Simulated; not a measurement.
# AsP (honeycomb bilayer): band gap by G0W0 on PBE, part 2 of 2

Wanted: the gap of AsP (honeycomb bilayer) with a many-body correction, and the time that it takes.

PBE, then G0W0 on it, plane waves, PAW. Known limits of the many-body steps: finite bands, screening cutoff and k mesh; no spin-orbit coupling in G0W0.

So far. Step 3 (Bands along the symmetry lines): Over mesh and path the gap is 0.767 eV, from k = (0.067, 0.067, 0.000) to k = (0.350, 0.000, 0.000). The least direct gap found is 1.542 eV, at k = (0.250, 0.000, 0.000). On the 6×6×1 mesh alone the same run gives 0.829 eV, so that mesh misses an edge of PBE: 0.829 − 0.767 = +0.062 eV.

## (4) One-shot GW

G0W0 replaces the xc potential by a self-energy built once from the orbitals of the start. Levels are corrected in the window of bands that the input names, at points of the mesh.

This step: G0W0 on PBE, plane waves, PAW.

input.yaml reads:

```yaml
crystal:
  lattice:
    - [3.4288969082, 0.0, 0.0]
    - [-1.7144484541, 2.9695118294, 0.0]
    - [0.0, 0.0, 34.6]
  atoms:
    - { symbol: P, position: [0.3333333333, 0.6666666667, 0.4559815714] }
    - { symbol: As, position: [0.6666666667, 0.3333333333, 0.417764162] }
    - { symbol: P, position: [0.3333333333, 0.6666666667, 0.582235838] }
    - { symbol: As, position: [0.6666666667, 0.3333333333, 0.5440271961] }
  periodic: [true, true, false]
kpoints:
  mp_grid: { grid: [6, 6, 1] }
hamiltonian:
  xc: pbe
scf:
  occupations: { method: fixed }
  convergence: { dr2_threshold: 1.0e-10 }
gw:
  n_empty_bands: 519
  ecut_chi: 75.0
  qp_bands: [v2, c2]
  qp_kpoints: band_edges
  screening: { model: contour_deformation }
```

Launch:

```
$ dft run input.yaml --threads 4 --pin off --max-ram 17510MiB --backend cpu --events-out ev --progress --plain --runs-dir out
```

Numbers of over 12 decimals in the logs are rounded to 6 here.

Output:

```text
[...]
Crystal: 4 atoms, lattice volume = 352.302 Å³
Basis set: ecut = 420 eV, 6859 PW (Γ)
Bands: 24, of which v1, the nominal top of the filled ones, is band 20 counted from 1 (19 counted from 0)
Symmetry: 6 space group operations
[...]
k-points: 7 of 36 (time reversal used)
[...]
SCF iter   1: F=—  HF=-11223.334628 eV  |F-HF|=—  |Δ(HF+E_count)|=         —  Δρ=1.29e-3  dr2=1.17e-1  ethr=1.77e-3  ⟨swp⟩=6.6  Hψ=810  notcnv=0  defer=13
[...]
SCF iter  11: F=-11223.319908 eV  HF=-11223.319908 eV  |F-HF|=4.73e-11  |Δ(HF+E_count)|=  8.51e-10  Δρ=7.09e-8  dr2=2.26e-11  ethr=1.00e-12  ⟨swp⟩=11.1  Hψ=828  notcnv=0
SCF 1 converged in 11 iterations: F = -11223.319908 eV  dr2 = 2.26e-11
[...]
G₀W₀ screening: q 1/7
[... further progress lines ...]
SCF converged after 11 iterations
Free energy (F): -11223.319908 eV
[...]
Internal energy: -11223.319908 eV  (E = F + TS)
E sigma→0 (E₀):  -11223.319908 eV
Fermi energy:    -5.149876 eV
[...]
--- Band table (eV; the first three rows and the last of 7) ---
  k-point 0: bands = [... 16 lower, -5.9523, -5.5582, -5.5582, -5.2029, -3.0719, -2.4619, -2.1789, -2.1789]
  k-point 1: bands = [... 16 lower, -6.7025, -6.6836, -6.2866, -5.1499, -3.3337, -2.8352, -1.4564, -1.1342]
  k-point 2: bands = [... 16 lower, -7.6320, -7.2329, -6.5653, -6.1747, -4.3211, -3.4178, -2.0130, -1.1501]
  k-point 6: bands = [... 16 lower, -8.1706, -8.1479, -7.3116, -7.2156, -4.2897, -3.1714, -1.4712, -1.3114]
--- G₀W₀: contour deformation, 7 samples at zero and on the imaginary axis and 2 off it, 36 q-points, 519 empty bands' worth ---
  eigenvalues of the whole cell's RPA ε∞ on this k-mesh (on a slab, of 1 + 4πα/V) = 1.2178, 4.6197, 4.6197; static W/v taken at q = 0 is 0.405831
  gw.qp_kpoints: band_edges: 6 of 7 stored k-points solved, in 1 pass; an edge of the gap read off the rows below is read off those points alone
    valence top: of the k-points left out ik 5 came nearest to being solved in a further pass, in band 20 (counted from 1, as in the quasiparticle table): it holds the edge there only if its correction is more favourable than any solved in that band by at least 1.387 eV; those differ by 0.042 eV
    conduction bottom: of the k-points left out ik 5 came nearest to being solved in a further pass, in band 21 (counted from 1, as in the quasiparticle table): it holds the edge there only if its correction is more favourable than any solved in that band by at least 1.037 eV; those differ by 0.334 eV
    ik  band        ε_KS         Σx   Σc(E_QP)       V_xc       Z   E_QP_lin       E_QP  E_QP is
     0    19     -5.5582   -16.5273     1.1023   -15.0651  0.7412    -5.9207    -5.9181  root
     0    20     -5.2029   -14.2797     1.0606   -12.7424  0.7351    -5.6854    -5.6797  root
     0    21     -3.0719   -10.0423    -3.9448   -14.6063  0.7559    -2.4407    -2.4528  root
     0    22     -2.4619   -10.0514    -4.0974   -14.7647  0.7483    -1.8353    -1.8461  root
     1    19     -6.2866   -16.3811     1.3282   -14.6578  0.7329    -6.6826    -6.6816  root
     1    20     -5.1499   -14.9443     1.0957   -13.3896  0.7342    -5.6136    -5.6089  root
     1    21     -3.3337    -9.0852    -3.7065   -13.2792  0.7421    -2.8413    -2.8463  root
     1    22     -2.8352    -8.9340    -3.7985   -13.2159  0.7395    -2.3474    -2.3517  root
     2    19     -6.5653   -15.3985     1.5488   -13.3697  0.7208    -7.0532    -7.0453  root
     2    20     -6.1747   -15.2547     1.4648   -13.3198  0.7189    -6.6491    -6.6447  root
     2    21     -4.3211    -8.4872    -3.3184   -12.1650  0.7548    -3.9593    -3.9618  root
     2    22     -3.4178    -8.5555    -3.5853   -12.5345  0.7467    -3.0201    -3.0241  root
     3    19     -7.5924   -16.5726     1.9026   -14.2187  0.7199    -8.0528    -8.0437  root
     3    20     -6.9091   -15.4143     1.7679   -13.1534  0.7069    -7.4061    -7.4022  root
     3    21     -3.9905    -8.3177    -3.5613   -12.2488  0.7532    -3.6175    -3.6208  root
     3    22     -3.6314    -8.2280    -3.6018   -12.2136  0.7503    -3.2465    -3.2476  root
     4    19     -6.3850   -14.9626     1.6136   -12.8244  0.7185    -6.9193    -6.9097  root
     4    20     -5.5939   -15.5034     1.2725   -13.7795  0.7274    -6.0480    -6.0451  root
     4    21     -2.8140    -8.8724    -3.6465   -12.9483  0.7375    -2.3809    -2.3847  root
     4    22     -2.3463    -8.6153    -3.8779   -12.9434  0.7379    -1.8860    -1.8961  root
     6    19     -7.3116   -16.1485     1.8863   -13.7835  0.7250    -7.7979    -7.7903  root
     6    20     -7.2156   -16.0732     2.0836   -13.5180  0.6882    -7.6835    -7.6871  root
     6    21     -4.2897    -7.2974    -3.2723   -10.8549  0.7526    -4.0031    -4.0046  root
     6    22     -3.1714    -7.5898    -3.6716   -11.6340  0.7363    -2.7942    -2.7988  root
```

Wall time 5.5 min (4 threads of Arm Neoverse V2, shared host); peak memory 5.6 GiB.

This step gave:

```yaml
bands_summed: 539
plane_waves_in_the_screening_matrix: 559
q_points_in_the_mesh: 36
g0w0_gap_over_the_corrected_points: 1.604 eV
k_of_the_valence_top: 0, 0.1667, 0
k_of_the_conduction_bottom: 0.3333, 0.3333, 0
starting_gap_on_the_mesh: 0.8288 eV
z_at_the_valence_top: 0.7342
z_at_the_conduction_bottom: 0.7526
least_direct_g0w0_gap_over_the_corrected_points: 2.683 eV
```

Over 6 of 7 irreducible mesh points the G0W0 gap is 1.604 eV, from k = (0.000, 0.167, 0.000) to k = (0.333, 0.333, 0.000). The PBE gap of this run on the mesh is 0.829 eV. Other states bound it: the two that bound the G0W0 gap lie 0.860 eV apart in PBE, so state for state the correction is 1.604 − 0.860 = +0.744 eV, while gap against gap it is 1.604 − 0.829 = +0.775 eV.

Labels follow the order of the start: v1 is the top filled band, c1 the lowest empty one; levels that stay degenerate share a row, the window can cut a multiplet, doubted levels are not marked in this list, bands outside the window were not corrected, and the list may be a part of the corrected levels. The levels before and after the correction (eV, zero at the valence-band top of each column):

```csv
,conduction bottom,valence top
Kohn-Sham,0.83,0.00
G0W0,1.60,0.00
```

```csv
,level,occupation,energy (eV)
Kohn-Sham,(0 0.167 0) v2,2,-1.137
Kohn-Sham,(0 0.167 0) v1,2,0.000
Kohn-Sham,(0 0.167 0) c1,0,1.816
Kohn-Sham,(0 0.167 0) c2,0,2.315
Kohn-Sham,(0.333 0.333 0) v2,2,-2.162
Kohn-Sham,(0.333 0.333 0) v1,2,-2.066
Kohn-Sham,(0.333 0.333 0) c1,0,0.860
Kohn-Sham,(0.333 0.333 0) c2,0,1.979
G0W0,(0 0.167 0) v2,2,-1.073
G0W0,(0 0.167 0) v1,2,0.000
G0W0,(0 0.167 0) c1,0,2.763
G0W0,(0 0.167 0) c2,0,3.257
G0W0,(0.333 0.333 0) v2,2,-2.181
G0W0,(0.333 0.333 0) v1,2,-2.078
G0W0,(0.333 0.333 0) c1,0,1.604
G0W0,(0.333 0.333 0) c2,0,2.810
```

The parts of the quasiparticle energy for the two states that bound the G0W0 gap, in eV on the run's own scale (QP = start + Σx + Σc − Vxc, with Σc at the quasiparticle energy):

```csv
edge,k,band,start,Σx,Σc,Vxc,Z,QP
valence top,"(0.000, 0.167, 0.000)",20,−5.150,−14.944,1.096,−13.390,0.734,−5.609
conduction bottom,"(0.333, 0.333, 0.000)",21,−4.290,−7.297,−3.272,−10.855,0.753,−4.005
```

## (5) Spin-orbit coupling

This run has two-component orbitals with spin-orbit coupling.

This step: DFT, PBE with spin-orbit coupling, plane waves, PAW.

input.yaml, the sections that differ from step 4:

```yaml
kpoints:
  mp_grid: { grid: [6, 6, 1] }
  band_path:
    path:
      - [0.0, 0.0, 0.0]
      - [0.5, 0.0, 0.0]
      - [0.3333333333, 0.3333333333, 0.0]
      - [0.0666666667, 0.0666666667, 0.0]
      - [0.35, 0.0, 0.0]
      - [0.25, 0.0, 0.0]
    npoints: 1
scf:
  occupations: { method: fermi_dirac, width: 0.02 }
  n_extra_bands: 10
magnetization:
  noncollinear: true
  spin_orbit: true
output:
  eigenvalues: true
  forces: true
  stress: true
  write_density: true
  write_potential: true
  elf: true
  volumetric_format: npy
# crystal, hamiltonian: as in step 4
# gw: removed
```

Output:

```text
[...]
non-collinear run that drives no moment, with spin-orbit: no starting moment large enough to seed its density (crystal.atoms[].spin), no starting occupations that ask for one, no magnetisation constraint and no magnetic field, so the semilocal B_xc is pinned to zero
Crystal: 4 atoms, lattice volume = 352.302 Å³
Basis set: ecut = 420 eV, 6859 PW (Γ), exchange–correlation on 48×48×480 points (8 copies of the dense FFT grid, shifted against one another)
Bands: 50, of which v1, the nominal top of the filled ones, is band 40 counted from 1 (39 counted from 0)
Symmetry: 6 space group operations + 6 with time reversal
[...]
k-points: 7 of 36 (time reversal used)
Projection manifold: j_resolved (fully-relativistic pseudo-atomic orbitals)
[...]
SCF iter   1: F=—  HF=-11223.769524 eV  |F-HF|=—  |Δ(HF+E_count)|=         —  Δρ=1.66e-2  dr2=1.24e0  dr2_m=0.00e0 (ungated)  ethr=3.10e-3  |M|=0.00e0 ∫|m|=0.00e0 μB  |m|>n=0.0e0 m-floor=0.0e0 τ_xc=0.0e0  β_m=0.30  ⟨swp⟩=11.0  Hψ=2077  notcnv=0
[...]
spin=Noncollinear: Resta preconditioning applied to the charge; magnetization (m_x, m_y, m_z) channels mix plain (no charge-response kernel on spin).
SCF iter   2: F=—  HF=-11223.652635 eV  |F-HF|=—  |Δ(HF+E_count)|=   1.17e-1  Δρ=1.13e-2  dr2=5.29e-1  dr2_m=0.00e0 (ungated)  ethr=3.10e-3  |M|=0.00e0 ∫|m|=0.00e0 μB  |m|>n=0.0e0 m-floor=0.0e0 τ_xc=0.0e0  β_m=0.36  ⟨swp⟩=2.9  Hψ=491  notcnv=0  defer=26
[...]
SCF iter  10: F=-11223.579841 eV  HF=-11223.579841 eV  |F-HF|=1.82e-9  |Δ(HF+E_count)|=   1.73e-7  Δρ=1.76e-6  dr2=2.06e-8  dr2_m=0.00e0 (ungated)  ethr=2.50e-10  |M|=0.00e0 ∫|m|=0.00e0 μB  |m|>n=0.0e0 m-floor=0.0e0 τ_xc=0.0e0  ⟨swp⟩=25.6  Hψ=3514  notcnv=0
SCF 1 converged in 10 iterations: F = -11223.579841 eV  dr2 = 2.06e-8
[...]
SCF converged after 10 iterations
Magnetization: |M| = 0.0000 μB,  M = (+0.0000, +0.0000, +0.0000) μB
Absolute magnetization: 0.0000 μB (∫|m|)
  site 0: m = (+0.0000, +0.0000, +0.0000) μB, |m| = 0.0000 μB  (R = 0.98 Å)
  site 1: m = (+0.0000, +0.0000, +0.0000) μB, |m| = 0.0000 μB  (R = 0.98 Å)
  site 2: m = (+0.0000, +0.0000, +0.0000) μB, |m| = 0.0000 μB  (R = 0.98 Å)
  site 3: m = (+0.0000, +0.0000, +0.0000) μB, |m| = 0.0000 μB  (R = 0.98 Å)
Free energy (F): -11223.579841 eV
[...]
Internal energy: -11223.579841 eV  (E = F + TS)
E sigma→0 (E₀):  -11223.579841 eV
Fermi energy:    -4.736405 eV
[...]
--- Forces (eV/Å), atoms counted from 1 ---
  atom   1  P      0.00000000     0.00000000    -0.09165388
  atom   2  As     0.00000000     0.00000000    -0.06626767
  atom   3  P      0.00000000     0.00000000     0.05177453
  atom   4  As     0.00000000     0.00000000     0.10617331
  max |Σ_I F_I| component: 2.63e-5 eV/Å
--- 2D stress c σ (N/m, compression-positive) ---
        2.030406       0.000000       0.000000
        0.000000       2.030406       0.000000
        0.000000       0.000000       0.000000
  P = ½ c Tr σ = 2.0304 N/m
--- Band table (eV; the first three rows and the last of 7) ---
  k-point 0: bands = [... 36 lower, -5.4891, -5.4891, -5.1899, -5.1899, -3.0745, -3.0745, -2.4715, -2.4715, ... 6 higher]
  k-point 1: bands = [... 36 lower, -6.2890, -6.2874, -5.1626, -5.1340, -3.3450, -3.3233, -2.8535, -2.8213, ... 6 higher]
  k-point 2: bands = [... 36 lower, -6.5870, -6.5380, -6.1941, -6.1522, -4.3387, -4.3016, -3.4405, -3.3963, ... 6 higher]
  k-point 6: bands = [... 36 lower, -7.3420, -7.3046, -7.2240, -7.1865, -4.3149, -4.2631, -3.2029, -3.1409, ... 6 higher]
  ° read free of the cell's end (the report's vacuum.weakly_bound_levels)
```

Run time: 15 s. Hardware: 4 threads; peak memory 1.6 GiB.

Numbers from this step:

```yaml
gap: 0.7405 eV
valence_top_at: k = (0.067, 0.067, 0.000)
conduction_bottom_at: k = (0.350, 0.000, 0.000)
least_direct_gap: 1.506 eV
cell_height: 34.6 Å
thickness_between_outer_atoms: 5.691 Å
ionisation_potential_top_face: 5.524 eV
electron_affinity_top_face: 4.784 eV
```

Over mesh and listed points the gap is 0.740 eV, from k = (0.067, 0.067, 0.000) to k = (0.350, 0.000, 0.000). The least direct gap found is 1.506 eV, at k = (0.250, 0.000, 0.000). On the 6×6×1 mesh alone the same run gives 0.795 eV, so that mesh misses an edge of PBE+SOC: 0.795 − 0.740 = +0.055 eV. PBE+SOC against PBE: 0.740 − 0.767 = −0.027 eV, with the same mesh, set of files (read in its fully relativistic form for the spin-orbit run) and cutoff, and both edges at the same k points. The spin-orbit run sees mesh and listed points alone, so its gap is an upper bound: the coupling can move an edge off these points, the more so as this crystal has no centre of inversion, and the change over the zone, its sign included where it is small, is not known.

## (6) Side by side

Each gap is the least one over the points named; times are wall times on shared hosts, not benchmarks. A G0W0 time includes the run's own self-consistent start. Runs with listed points see these and the mesh alone, so an edge that moves elsewhere is missed. Rows marked * are further runs, not shown as steps, whose inputs differ from the G0W0 step on the same start in the columns given; solver thresholds can differ too.

```csv
level,mesh,"files, cutoff","bands summed, screening",points,gap (eV),valence top,conduction bottom,least direct gap (eV),time
PBE,6×6×1,"soft_2 PAW, 420 eV",-,mesh and path,0.767,"(0.067, 0.067, 0.000)","(0.350, 0.000, 0.000)",1.542,3.8 s
PBE+SOC,6×6×1,"soft_2 PAW, 420 eV",-,mesh and listed points,0.740,"(0.067, 0.067, 0.000)","(0.350, 0.000, 0.000)",1.506,15 s
G0W0@PBE*,6×6×1,"soft_2 PAW, 420 eV","230, 41 eV",6 of 7 irreducible mesh points,1.459,"(0.000, 0.167, 0.000)","(0.333, 0.333, 0.000)",2.595,57 s
G0W0@PBE,6×6×1,"soft_2 PAW, 420 eV","539, 75 eV",6 of 7 irreducible mesh points,1.604,"(0.000, 0.167, 0.000)","(0.333, 0.333, 0.000)",2.683,5.5 min
```

## (7) Results

| Quantity | Value |
| --- | --- |
| PBE gap over mesh and path | 0.767 eV, from k = (0.067, 0.067, 0.000) to k = (0.350, 0.000, 0.000) |
| G0W0@PBE gap over 6 of 7 irreducible mesh points | 1.604 eV, from k = (0.000, 0.167, 0.000) to k = (0.333, 0.333, 0.000) |
| PBE+SOC gap over mesh and listed points | 0.740 eV |
| GW settings | 6×6×1 mesh, 519 empty bands, screening to 75 eV |
| known limits | finite bands, screening cutoff and k mesh; no spin-orbit coupling in G0W0 |

**Reading.** Over 6 of 7 irreducible mesh points the G0W0 gap is 1.604 eV, from k = (0.000, 0.167, 0.000) to k = (0.333, 0.333, 0.000). The PBE gap of this run on the mesh is 0.829 eV. Other states bound it: the two that bound the G0W0 gap lie 0.860 eV apart in PBE, so state for state the correction is 1.604 − 0.860 = +0.744 eV, while gap against gap it is 1.604 − 0.829 = +0.775 eV. The valence state moves by −5.609 − (−5.150) = −0.459 eV and the conduction state by −4.005 − (−4.290) = +0.285 eV, on the run's own scale; with 230 bands the edge states move by −0.154 and +0.445 eV, so the split between the edges depends on the bands and cutoff. Over mesh and path, PBE puts the valence top at k = (0.067, 0.067, 0.000) and conduction bottom at k = (0.350, 0.000, 0.000), where no G0W0 correction was computed. The G0W0 gap over the whole zone is therefore not known from this run; at its settings it can only be equal to or under the 1.604 eV found, and no correction is carried over from another point. For the start itself the gap is 0.767 eV over mesh and path and 0.829 eV on the mesh of the G0W0 run. From 230 bands and 41 eV to 539 bands and 75 eV the gap moves by 1.604 − 1.459 = +0.145 eV; bands and screening cutoff rise together, so their parts are not told apart. Two runs can't test a law of convergence, so the limit is not known. PBE+SOC against PBE: 0.740 − 0.767 = −0.027 eV, with the same mesh, set of files (read in its fully relativistic form for the spin-orbit run) and cutoff, and both edges at the same k points. The spin-orbit run sees mesh and listed points alone, so its gap is an upper bound: the coupling can move an edge off these points, the more so as this crystal has no centre of inversion, and the change over the zone, its sign included where it is small, is not known. What spin-orbit coupling does to the G0W0 levels was not computed, so no sum with the G0W0 gap is formed. The G0W0 runs are scalar-relativistic. No pair of G0W0 runs that differ in the mesh alone is shown (6×6×1 is a supercell whose nearest images lie 21 Å apart), so the error from the mesh is not known here. G0W0 is shown with one set of atomic data (soft_2 PAW), so the error from the files is not known here.

[Paths, hosts, dates, memory and timing lines, banners, echoed tables and standing remarks are left out of the program output.]

[Logs are printed without paths, hosts, clocks, repeated set-up lines and the standing remarks that a program may print on its own settings, such as how far it seeks lower states.]

[Runs of the session that timed out or met a known fault of the program may be left out.]

[Cells called generated may have been cut or substituted from an entry of the Crystallography Open Database or the Materials Project.]

[Hosts, paths, dates, database ids (printed as entryN), source tags and the programs' standing remarks are cut or masked in the printed files.]
